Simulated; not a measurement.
# Simulated STM of Pd(111)-(√3×√3)R30°-F, hcp site

Aim: Tersoff-Hamann images and vacuum spectra of Pd(111)-(√3×√3)R30°-F, hcp site.

Program: an electronic-structure code. Level of theory: plane-wave DFT, LDA, built-in PAW, in the first sound run; inputs show where later runs differ. Results are calculated unless marked as measured.

## Step 1: The starting structure

The cell holds 13 atoms: 12 Pd and 1 F. Its edges and angles: a = 4.764 Å, b = 4.764 Å, c = 24.951 Å, α = 90.0°, β = 90.0°, γ = 60.0°. Vacuum lies along c.

Structure file:

```cif
data_structure
_symmetry_space_group_name_H-M 'P 1'
_symmetry_Int_Tables_number 1
_cell_length_a 4.7643
_cell_length_b 4.7643
_cell_length_c 24.9515
_cell_angle_alpha 90.000
_cell_angle_beta 90.000
_cell_angle_gamma 60.000
_cell_volume 490.48
loop_
_atom_site_label
_atom_site_type_symbol
_atom_site_fract_x
_atom_site_fract_y
_atom_site_fract_z
_atom_site_occupancy
Pd1 Pd 0.00000 0.00000 0.34066 1
Pd2 Pd 0.33333 0.33333 0.34066 1
Pd3 Pd 0.66667 0.66667 0.34066 1
Pd4 Pd 0.00000 0.66667 0.43067 1
Pd5 Pd 0.33333 0.00000 0.43067 1
Pd6 Pd 0.66667 0.33333 0.43067 1
Pd7 Pd 0.00000 0.33333 0.52068 1
Pd8 Pd 0.33333 0.66667 0.52068 1
Pd9 Pd 0.66667 0.00000 0.52068 1
Pd10 Pd 0.00000 0.00000 0.61069 1
Pd11 Pd 0.33333 0.33333 0.61069 1
Pd12 Pd 0.66667 0.66667 0.61069 1
F13 F 0.66667 0.00000 0.65934 1
```

## Step 2: Relaxing the slab

The structure is relaxed first, because levels and dipoles at a surface follow the positions of the outer atoms.

Input file input.yaml:

```yaml
crystal:
  lattice:
    - [4.7642575497, 0.0, 0.0]
    - [2.3821287749, 4.1259680682, 0.0]
    - [0.0, 0.0, 24.9514516457]
  atoms:
    - { symbol: Pd, position: [0.0, 0.0, 0.3406615423] }
    - { symbol: Pd, position: [0.33333333, 0.33333333, 0.3406615423] }
    - { symbol: Pd, position: [0.66666667, 0.66666667, 0.3406615423] }
    - { symbol: Pd, position: [0.0, 0.66666667, 0.4306720386] }
    - { symbol: Pd, position: [0.33333333, 0.0, 0.4306720386] }
    - { symbol: Pd, position: [0.66666667, 0.33333333, 0.4306720386] }
    - { symbol: Pd, position: [0.0, 0.33333333, 0.520682535] }
    - { symbol: Pd, position: [0.33333333, 0.66666667, 0.520682535] }
    - { symbol: Pd, position: [0.66666667, 0.0, 0.520682535] }
    - { symbol: Pd, position: [0.0, 0.0, 0.6106930313] }
    - { symbol: Pd, position: [0.33333333, 0.33333333, 0.6106930313] }
    - { symbol: Pd, position: [0.66666667, 0.66666667, 0.6106930313] }
    - { symbol: F, position: [0.6666666667, 1.0, 0.6593384577] }
kpoints:
  mp_grid: { grid: [7, 7, 1] }
hamiltonian:
  xc: lda
scf:
  occupations: { method: fermi_dirac, width: 0.1 }
  convergence: { dr2_threshold: 1.0e-08 }
efield:
  axis: 3
  dipole_correction: true
  ramp_position: 0.97
  ramp_width: 0.06
relax:
  f_tol: 0.015
  max_steps: 90
  constraints: [{ sites: [0, 1, 2, 3, 4, 5] }]
output:
  write_potential: true
  write_density: true
  volumetric_format: npy
```

Command:

```console
> dft run input.yaml --threads 4 --pin off --max-ram 12288MiB --backend cpu --events-out ev --progress --plain --runs-dir out
```

Numbers of over 12 decimals in the logs are rounded to 6 here.

The program printed:

```text
Engine: dft, aarch64-unknown-linux-gnu
Pseudopotentials: kind: paw
Pseudopotential: Pd, paw, valence charge 18, recommended cutoff 420 eV (normal), Pd.paw
Pseudopotential: F, paw, valence charge 7, recommended cutoff 420 eV (normal), F.paw
Functional definition: SPW92
  exchange = slater_x
  correlation = pw_c
Crystal: 13 atoms, lattice volume = 490.475 Å³
Basis set: ecut = 420 eV, 9473 PW (Γ)
Bands: 134, of which v1, the nominal top of the filled ones, is band 112 counted from 1 (111 counted from 0)
Symmetry: 6 space group operations
Space group: P31m (ITA 157), of the structure as read, at distance tolerance 7.9e-5 Å
k-points: 8 of 49 (time reversal used)
Non-local potential: Pd, projectors of the file, l = 0: 2, l = 1: 2, l = 2: 2, l = 3: 1
Non-local potential: F, projectors of the file, l = 0: 2, l = 1: 2, l = 2: 1
PAW form: soft (Blöchl's): semilocal exchange-correlation on the pseudo side does not see the compensation charge
PAW frozen core: Pd, regenerated for the run's functional, and the local potential with it (the file was generated under x = pbe(κ = 0.804, μ = 0.219515), c = pbe(β = 0.066725))
PAW frozen core: F, regenerated for the run's functional, and the local potential with it (the file was generated under x = pbe(κ = 0.804, μ = 0.219515), c = pbe(β = 0.066725))
PAW one-centre angular grid: Pd, 590 points (default); XC on 64 Gauss nodes
PAW one-centre angular grid: F, 110 points (default); XC on 64 Gauss nodes
Initial density: superposition of atomic densities (neutral atoms: chi_scale 0, normalization atom), corrected by the library's trained network
Initial wavefunctions: pseudopotential atomic-orbital guess
Functional: x = slater, c = lda
SCF iter   1: F=—  HF=-82923.191225 eV  |F-HF|=—  |Δ(HF+E_count)|=         —  Δρ=1.30e-2  dr2=3.69e0  ethr=1.77e-3  p=-0.024 e·Å  D=-8.89e-3 V/Å  ΔV_dip=0.22 eV  dr2_dipole=7.67e-1  V_vac-E_F(+/−)=5.29/5.07 eV  ⟨swp⟩=7.0  Hψ=4667  notcnv=0  defer=44
efield: sawtooth ramp at fractional position 0.9700 (set: `efield.ramp_position`, or a place that a band, a saddle search or an elastic batch's reference lends), width 0.0600; the density the first Hamiltonian is built on has a dipole p = -0.024 e·Å; the dipole correction subtracts the counter field D = -8.89e-3 V/Å, which shifts the + side's vacuum level by +0.22 eV against the − side's; the planar-averaged density in the ramp window peaks in size at 2.0e-5 e/Å³
preconditioner: auto → LDOS  [metal: Δε(μ)=0.014 eV  Ē_g=7.609 eV  σ=0.100 eV  W_gap=0.04  n_scr=108 (ndim 8)  ℏωp=18.9 eV  f_vac=0.588  D(μ)=25.47/eV (n_scr^D=246)  β→1.0]
SCF iter   2: F=—  HF=-82923.158482 eV  |F-HF|=—  |Δ(HF+E_count)|=   3.27e-2  Δρ=1.21e-2  dr2=8.41e-1  ethr=1.66e-3  p=-0.037 e·Å  D=-1.37e-2 V/Å  ΔV_dip=0.34 eV  dr2_dipole=6.56e-2  V_vac-E_F(+/−)=6.03/5.68 eV  ⟨swp⟩=2.1  Hψ=1840  notcnv=0  defer=75
SCF iter   3: F=—  HF=-82923.009460 eV  |F-HF|=—  |Δ(HF+E_count)|=   1.49e-1  Δρ=3.00e-3  dr2=1.87e-1  ethr=3.77e-4  p=-0.024 e·Å  D=-8.72e-3 V/Å  ΔV_dip=0.22 eV  dr2_dipole=2.92e-2  V_vac-E_F(+/−)=5.79/5.58 eV  ⟨swp⟩=2.0  Hψ=1602  notcnv=0  defer=75
SCF iter   4: F=—  HF=-82923.004666 eV  |F-HF|=—  |Δ(HF+E_count)|=   4.79e-3  Δρ=1.43e-3  dr2=2.88e-2  ethr=8.40e-5  p=-0.018 e·Å  D=-6.69e-3 V/Å  ΔV_dip=0.17 eV  dr2_dipole=3.62e-4  V_vac-E_F(+/−)=5.80/5.64 eV  ⟨swp⟩=2.0  Hψ=1203  notcnv=0  defer=75
SCF iter   5: F=—  HF=-82923.002671 eV  |F-HF|=—  |Δ(HF+E_count)|=   1.99e-3  Δρ=9.22e-4  dr2=1.15e-2  ethr=1.29e-5  p=-0.015 e·Å  D=-5.68e-3 V/Å  ΔV_dip=0.14 eV  dr2_dipole=4.78e-4  V_vac-E_F(+/−)=5.79/5.65 eV  ⟨swp⟩=2.0  Hψ=1516  notcnv=0  defer=75
SCF iter   6: F=—  HF=-82923.002493 eV  |F-HF|=—  |Δ(HF+E_count)|=   1.78e-4  Δρ=4.20e-4  dr2=1.82e-3  ethr=5.16e-6  p=-0.013 e·Å  D=-4.71e-3 V/Å  ΔV_dip=0.12 eV  dr2_dipole=5.49e-5  V_vac-E_F(+/−)=5.76/5.64 eV  ⟨swp⟩=1.4  Hψ=1007  notcnv=0  defer=75
SCF iter   7: F=—  HF=-82923.002379 eV  |F-HF|=—  |Δ(HF+E_count)|=   1.14e-4  Δρ=2.08e-4  dr2=2.39e-4  ethr=8.14e-7  p=-0.012 e·Å  D=-4.48e-3 V/Å  ΔV_dip=0.11 eV  dr2_dipole=6.38e-7  V_vac-E_F(+/−)=5.76/5.65 eV  ⟨swp⟩=1.8  Hψ=1383  notcnv=0  defer=75
SCF iter   8: F=—  HF=-82923.002386 eV  |F-HF|=—  |Δ(HF+E_count)|=   7.37e-6  Δρ=8.62e-5  dr2=9.84e-5  ethr=1.07e-7  p=-0.012 e·Å  D=-4.50e-3 V/Å  ΔV_dip=0.11 eV  dr2_dipole=1.42e-9  V_vac-E_F(+/−)=5.76/5.65 eV  ⟨swp⟩=2.4  Hψ=1533  notcnv=0  defer=75
SCF iter   9: F=—  HF=-82923.002408 eV  |F-HF|=—  |Δ(HF+E_count)|=   2.13e-5  Δρ=5.82e-5  dr2=2.22e-5  ethr=4.41e-8  p=-0.012 e·Å  D=-4.48e-3 V/Å  ΔV_dip=0.11 eV  dr2_dipole=2.84e-7  V_vac-E_F(+/−)=5.76/5.65 eV  ⟨swp⟩=1.8  Hψ=1133  notcnv=0  defer=75
SCF iter  10: F=—  HF=-82923.002408 eV  |F-HF|=—  |Δ(HF+E_count)|=   7.55e-7  Δρ=2.74e-5  dr2=4.98e-6  ethr=9.94e-9  p=-0.012 e·Å  D=-4.47e-3 V/Å  ΔV_dip=0.11 eV  dr2_dipole=9.91e-8  V_vac-E_F(+/−)=5.76/5.65 eV  ⟨swp⟩=2.0  Hψ=1506  notcnv=0  defer=75
SCF iter  11: F=—  HF=-82923.002828 eV  |F-HF|=—  |Δ(HF+E_count)|=   4.19e-4  Δρ=7.65e-6  dr2=4.74e-7  ethr=2.23e-9  p=-0.012 e·Å  D=-4.42e-3 V/Å  ΔV_dip=0.11 eV  dr2_dipole=4.95e-9  V_vac-E_F(+/−)=5.76/5.65 eV  ⟨swp⟩=2.1  Hψ=1547  notcnv=0  defer=75
SCF iter  12: F=—  HF=-82923.002828 eV  |F-HF|=—  |Δ(HF+E_count)|=   3.68e-7  Δρ=4.41e-6  dr2=2.05e-7  ethr=2.13e-10  p=-0.012 e·Å  D=-4.42e-3 V/Å  ΔV_dip=0.11 eV  dr2_dipole=7.06e-10  V_vac-E_F(+/−)=5.76/5.65 eV  ⟨swp⟩=2.1  Hψ=1551  notcnv=0  defer=75
SCF iter  13: F=—  HF=-82923.002828 eV  |F-HF|=—  |Δ(HF+E_count)|=   9.08e-8  Δρ=2.54e-6  dr2=6.94e-8  ethr=9.21e-11  p=-0.012 e·Å  D=-4.41e-3 V/Å  ΔV_dip=0.11 eV  dr2_dipole=5.30e-9  V_vac-E_F(+/−)=5.76/5.65 eV  ⟨swp⟩=1.2  Hψ=1084  notcnv=0  defer=75
SCF iter  14: F=—  HF=-82923.002828 eV  |F-HF|=—  |Δ(HF+E_count)|=   2.76e-9  Δρ=1.21e-6  dr2=1.65e-8  ethr=3.11e-11  p=-0.012 e·Å  D=-4.41e-3 V/Å  ΔV_dip=0.11 eV  dr2_dipole=2.27e-9  V_vac-E_F(+/−)=5.76/5.65 eV  ⟨swp⟩=1.4  Hψ=1051  notcnv=0  defer=75
SCF iter  15: F=-82923.002828 eV  HF=-82923.002828 eV  |F-HF|=7.71e-10  |Δ(HF+E_count)|=   1.63e-8  Δρ=3.20e-7  dr2=7.33e-10  ethr=4.48e-12  p=-0.012 e·Å  D=-4.41e-3 V/Å  ΔV_dip=0.11 eV  dr2_dipole=1.57e-12  V_vac-E_F(+/−)=5.76/5.65 eV  ⟨swp⟩=8.9  Hψ=6617  notcnv=0
SCF 1 converged in 15 iterations: F = -82923.002828 eV  dr2 = 7.33e-10
  greatest PAW one-centre occupation: 0.998 electrons in one spin orbital (limit 2), on the Pd atom at site 9 (counted from 0), in its partial waves of l = 0
relax step   1: F+E_penalty+E_count = -82923.00282815 eV  Δ(F+E_penalty+E_count) = +0.000e0 eV  max|allowed force component| = 3.429e0 eV/Å  Δτ_max = 0.0000 Å  (15 SCF iters, accepted)
[...]
SCF iter   1: F=—  HF=-82923.596760 eV  |F-HF|=—  |Δ(HF+E_count)|=         —  Δρ=4.22e-4  dr2=1.05e-3  ethr=4.45e-6  p=-0.125 e·Å  D=-4.62e-2 V/Å  ΔV_dip=1.15 eV  dr2_dipole=1.57e-4  V_vac-E_F(+/−)=6.79/5.63 eV  ⟨swp⟩=2.0  Hψ=1900  notcnv=0  defer=82
efield: sawtooth ramp at fractional position 0.9700 (set: `efield.ramp_position`, or a place that a band, a saddle search or an elastic batch's reference lends), width 0.0600; the density the first Hamiltonian is built on has a dipole p = -0.125 e·Å; the dipole correction subtracts the counter field D = -4.62e-2 V/Å, which shifts the + side's vacuum level by +1.15 eV against the − side's; the planar-averaged density in the ramp window peaks in size at 4.1e-6 e/Å³
preconditioner: auto → LDOS  [metal: Δε(μ)=0.012 eV  Ē_g=7.860 eV  σ=0.100 eV  W_gap=0.03  n_scr=108 (ndim 8)  ℏωp=18.9 eV  f_vac=0.589  D(μ)=27.02/eV (n_scr^D=270)  β→1.0]
SCF iter   2: F=—  HF=-82923.596649 eV  |F-HF|=—  |Δ(HF+E_count)|=   1.11e-4  Δρ=2.71e-4  dr2=3.37e-4  ethr=4.71e-7  p=-0.124 e·Å  D=-4.58e-2 V/Å  ΔV_dip=1.14 eV  dr2_dipole=5.97e-7  V_vac-E_F(+/−)=6.78/5.63 eV  ⟨swp⟩=3.5  Hψ=2386  notcnv=0  defer=82
SCF iter   3: F=—  HF=-82923.596579 eV  |F-HF|=—  |Δ(HF+E_count)|=   7.00e-5  Δρ=1.03e-4  dr2=1.42e-4  ethr=1.51e-7  p=-0.125 e·Å  D=-4.60e-2 V/Å  ΔV_dip=1.15 eV  dr2_dipole=2.57e-6  V_vac-E_F(+/−)=6.78/5.63 eV  ⟨swp⟩=2.6  Hψ=1794  notcnv=0  defer=82
SCF iter   4: F=—  HF=-82923.596566 eV  |F-HF|=—  |Δ(HF+E_count)|=   1.29e-5  Δρ=6.80e-5  dr2=4.02e-5  ethr=6.37e-8  p=-0.124 e·Å  D=-4.59e-2 V/Å  ΔV_dip=1.14 eV  dr2_dipole=1.25e-6  V_vac-E_F(+/−)=6.78/5.63 eV  ⟨swp⟩=2.0  Hψ=1469  notcnv=0  defer=82
SCF iter   5: F=—  HF=-82923.596539 eV  |F-HF|=—  |Δ(HF+E_count)|=   2.74e-5  Δρ=3.81e-5  dr2=1.55e-5  ethr=1.80e-8  p=-0.124 e·Å  D=-4.58e-2 V/Å  ΔV_dip=1.14 eV  dr2_dipole=3.87e-8  V_vac-E_F(+/−)=6.78/5.63 eV  ⟨swp⟩=2.0  Hψ=1507  notcnv=0  defer=82
SCF iter   6: F=—  HF=-82923.596973 eV  |F-HF|=—  |Δ(HF+E_count)|=   4.34e-4  Δρ=1.53e-5  dr2=2.32e-6  ethr=6.94e-9  p=-0.124 e·Å  D=-4.57e-2 V/Å  ΔV_dip=1.14 eV  dr2_dipole=1.11e-7  V_vac-E_F(+/−)=6.77/5.63 eV  ⟨swp⟩=2.0  Hψ=1332  notcnv=0  defer=82
SCF iter   7: F=—  HF=-82923.596974 eV  |F-HF|=—  |Δ(HF+E_count)|=   4.27e-7  Δρ=6.33e-6  dr2=9.02e-7  ethr=1.04e-9  p=-0.124 e·Å  D=-4.57e-2 V/Å  ΔV_dip=1.14 eV  dr2_dipole=7.66e-8  V_vac-E_F(+/−)=6.77/5.63 eV  ⟨swp⟩=2.0  Hψ=1430  notcnv=0  defer=82
SCF iter   8: F=—  HF=-82923.596974 eV  |F-HF|=—  |Δ(HF+E_count)|=   1.18e-7  Δρ=3.51e-6  dr2=1.24e-7  ethr=4.05e-10  p=-0.124 e·Å  D=-4.57e-2 V/Å  ΔV_dip=1.14 eV  dr2_dipole=3.18e-11  V_vac-E_F(+/−)=6.77/5.63 eV  ⟨swp⟩=1.1  Hψ=1046  notcnv=0  defer=82
SCF iter   9: F=—  HF=-82923.596974 eV  |F-HF|=—  |Δ(HF+E_count)|=   3.30e-8  Δρ=1.20e-6  dr2=2.50e-8  ethr=5.55e-11  p=-0.124 e·Å  D=-4.57e-2 V/Å  ΔV_dip=1.14 eV  dr2_dipole=7.99e-10  V_vac-E_F(+/−)=6.77/5.63 eV  ⟨swp⟩=2.0  Hψ=1328  notcnv=0  defer=82
SCF iter  10: F=-82923.596974 eV  HF=-82923.596974 eV  |F-HF|=4.77e-9  |Δ(HF+E_count)|=   5.59e-9  Δρ=4.73e-7  dr2=5.16e-9  ethr=4.48e-12  p=-0.124 e·Å  D=-4.57e-2 V/Å  ΔV_dip=1.14 eV  dr2_dipole=5.91e-10  V_vac-E_F(+/−)=6.77/5.63 eV  ⟨swp⟩=8.8  Hψ=6586  notcnv=0
SCF 5 converged in 10 iterations: F = -82923.596974 eV  dr2 = 5.16e-9
relax step   5: F+E_penalty+E_count = -82923.59697375 eV  Δ(F+E_penalty+E_count) = -2.096e-4 eV  max|allowed force component| = 4.732e-3 eV/Å  Δτ_max = 0.0044 Å  (10 SCF iters, accepted)
NSCF: frozen V_eff on 8 k-points
the band table was solved once a step of the walk had ended and its energy, with any forces and stress, was formed, with the checks that follow a solve (5390 applications of the Hamiltonian). They found nothing against the state; the energy, forces and stress were not computed again (output.eigenvalues in the input reference)
WARN: The output density's exchange-correlation potential varies sharply where the density is thin. Do not read a vacuum level from v_tot or v_xc, or from such a field of the output density. On a cell that repeats whose density bears no net charge and no dipole along the vacuum's axis use v_es (v_loc + v_h of the components); under efield.dipole_correction with no amplitude use v_es + v_field, which holds any externa [...]
SCF converged after 10 iterations
Free energy (F): -82923.596974 eV
Harris-Foulkes:  -82923.596974 eV  (|F-HF|=4.77e-9)
Internal energy: -82922.750023 eV  (E = F + TS)
E sigma→0 (E₀):  -82923.173498 eV
Entropy (-TS):   -0.846951 eV (-65.150 meV/atom)
Fermi energy:    3.253627 eV
Dipole field:    D = -0.045677 V/Å  (p = -0.123809 e·Å, saw-weighted, corrected)
Work function:   Φ+ = 6.7730 eV   Φ− = 5.6333 eV
Levels:          The Fermi level and band energies are counted from a zero that moves with the ramp; work functions are not
--- Per-component energies (eV) ---
  E_band       = -5235.767614
  E_kinetic    = 6362.165579
  E_local      = -413551.205001  (includes V_loc(G=0)·N_el)
  E_nonlocal   = 2755.095442
  E_hartree    = 202940.882565
  E_xc         = -2083.299675
  E_vxc        = -2627.989978  (∫ρ·V_xc dr)
  E_paw        = -43661.661580  (= ΣΔE_a)
  E_vpaw       = -4050.420872  (= ΣTr[D̂ρ^β])
  E_aug_tail   = 0.004564  (compensation charges beyond the density's cutoff)
  E_efield     = 0.002828  (sawtooth field / dipole correction)
  E_vefield    = -5.189630  (∫n·V_field dr)
  E_ewald      = 164306.983198
  E_core_change = 8.282057  (= ΣΔE_core)
  E_smearing   = -0.846951  (= −TS)
  E_closure    = 0.000000  (closes the sum)
  Σ components = -82923.596974   (vs F -82923.596974, Δ=0.00e0)
--- Forces (eV/Å), atoms counted from 1 ---
  atom   1  Pd    -0.00115813     0.00000000     0.28975655
  atom   2  Pd     0.00057906    -0.00100297     0.28975655
  atom   3  Pd     0.00057906     0.00100297     0.28975655
  atom   4  Pd     0.02286144    -0.03959718    -0.28967558
  atom   5  Pd    -0.04572288     0.00000000    -0.28967558
  atom   6  Pd     0.02286144     0.03959718    -0.28967558
  atom   7  Pd    -0.00000000     0.00000000     0.00228158
  atom   8  Pd     0.00000000     0.00000000     0.00228158
  atom   9  Pd    -0.00000000     0.00000000     0.00107014
  atom  10  Pd     0.00473177    -0.00000000    -0.00330377
  atom  11  Pd    -0.00236589     0.00409783    -0.00330377
  atom  12  Pd    -0.00236589    -0.00409783    -0.00330377
  atom  13  F      0.00000000    -0.00000000     0.00377846
  max |Σ_I F_I| component: 2.57e-4 eV/Å
--- Band table (eV; the first three rows and the last of 8) ---
  k-point 0: bands = [... 108 lower, 2.9648, 2.9648, 3.0056, 3.0463, 3.0463, 3.1584, 3.1584, 4.0655, ... 18 higher]
  k-point 1: bands = [... 108 lower, 3.0131, 3.0505, 3.1088, 3.1726, 3.1935, 3.2883, 3.2957, 4.6739, ... 18 higher]
  k-point 2: bands = [... 108 lower, 3.0788, 3.1429, 3.1735, 3.2825, 3.3556, 3.4018, 3.8064, 5.1923, ... 18 higher]
  k-point 7: bands = [... 108 lower, 2.9153, 2.9846, 3.0576, 3.2328, 3.2487, 3.2918, 3.3062, 3.4514, ... 18 higher]
--- Relaxed structure (5 steps of the walk, 5 accepted, 0 SCFs on fresh bases) ---
  F+E_penalty+E_count = -82923.59697375 eV   max|allowed force component| = 4.732e-3 eV/Å
  atoms:
    - { symbol: Pd, position: [-1.6666667277056906e-9, 0.0, 0.340662] }
    - { symbol: Pd, position: [0.333333, 0.333333, 0.340662] }
    - { symbol: Pd, position: [0.666667, 0.666667, 0.340662] }
    - { symbol: Pd, position: [-5.551115123125783e-17, 0.666667, 0.4306720386] }
    - { symbol: Pd, position: [0.333333, 0.0, 0.4306720386] }
    - { symbol: Pd, position: [0.666667, 0.333333, 0.4306720386] }
    - { symbol: Pd, position: [-5.551115123125783e-17, 0.333333, 0.517889] }
    - { symbol: Pd, position: [0.333333, 0.666667, 0.517889] }
    - { symbol: Pd, position: [0.666667, -1.4907925815739426e-18, 0.516837] }
    - { symbol: Pd, position: [0.00155827, -2.0417101969927847e-18, 0.605130] }
    - { symbol: Pd, position: [0.331775, 0.334892, 0.605130] }
    - { symbol: Pd, position: [0.666667, 0.665108, 0.605130] }
    - { symbol: F, position: [0.666667, 1.0, 0.666490] }
```

Run time: 77 s. Hardware: 4 threads of Arm Neoverse V2, shared host; peak memory 1.5 GiB.

This run has no spin polarisation although its electron count is odd.

Relaxation path:

```csv
step,energy less that of the first step (eV),largest force component (eV/Å)
1,0.0000,3.4291
2,-0.4115,1.8222
3,-0.5875,0.2453
4,-0.5939,0.0324
5,-0.5941,0.0047
```

The run keeps the 6 symmetry operations that it works with, so distortions that break them were not tested.

The atoms that moved most (Å):

```csv
atom,dx,dy,dz,length
F13,0.000,0.000,0.178,0.178
Pd12,-0.004,-0.006,-0.139,0.139
Pd11,-0.004,0.006,-0.139,0.139
Pd10,0.007,0.000,-0.139,0.139
Pd9,0.000,0.000,-0.096,0.096
Pd7,0.000,0.000,-0.070,0.070
Pd8,0.000,0.000,-0.070,0.070
```

Final coordinates:

```cif
data_structure
_symmetry_space_group_name_H-M 'P 1'
_symmetry_Int_Tables_number 1
_cell_length_a 4.7643
_cell_length_b 4.7643
_cell_length_c 24.9515
_cell_angle_alpha 90.000
_cell_angle_beta 90.000
_cell_angle_gamma 60.000
_cell_volume 490.48
loop_
_atom_site_label
_atom_site_type_symbol
_atom_site_fract_x
_atom_site_fract_y
_atom_site_fract_z
_atom_site_occupancy
Pd1 Pd 0.00000 0.00000 0.34066 1
Pd2 Pd 0.33333 0.33333 0.34066 1
Pd3 Pd 0.66667 0.66667 0.34066 1
Pd4 Pd 0.00000 0.66667 0.43067 1
Pd5 Pd 0.33333 0.00000 0.43067 1
Pd6 Pd 0.66667 0.33333 0.43067 1
Pd7 Pd 0.00000 0.33333 0.51789 1
Pd8 Pd 0.33333 0.66667 0.51789 1
Pd9 Pd 0.66667 0.00000 0.51684 1
Pd10 Pd 0.00156 0.00000 0.60513 1
Pd11 Pd 0.33178 0.33489 0.60513 1
Pd12 Pd 0.66667 0.66511 0.60513 1
F13 F 0.66667 0.00000 0.66649 1
```

Numbers from this step:

- energy at zero smearing: -82923.1735 eV
- work function, upper face: 6.773 eV
- work function, lower face: 5.633 eV
- dipole along the normal: -0.1238 e·Å
- step between the vacuum levels: 1.140 eV

The relaxation took 5 steps and lowered the energy by 0.59 eV; the largest force on the free atoms ends at 0.0047 eV/Å.

The work function of the upper face is 6.77 eV.

[end of part 1 of 4]

[Logs are printed without paths, hosts, clocks, repeated set-up lines and the standing remarks that a program may print on its own settings, such as how far it seeks lower states.]

[Hosts, paths, dates, database ids (printed as entryN), source tags and the programs' standing remarks are cut or masked in the printed files.]
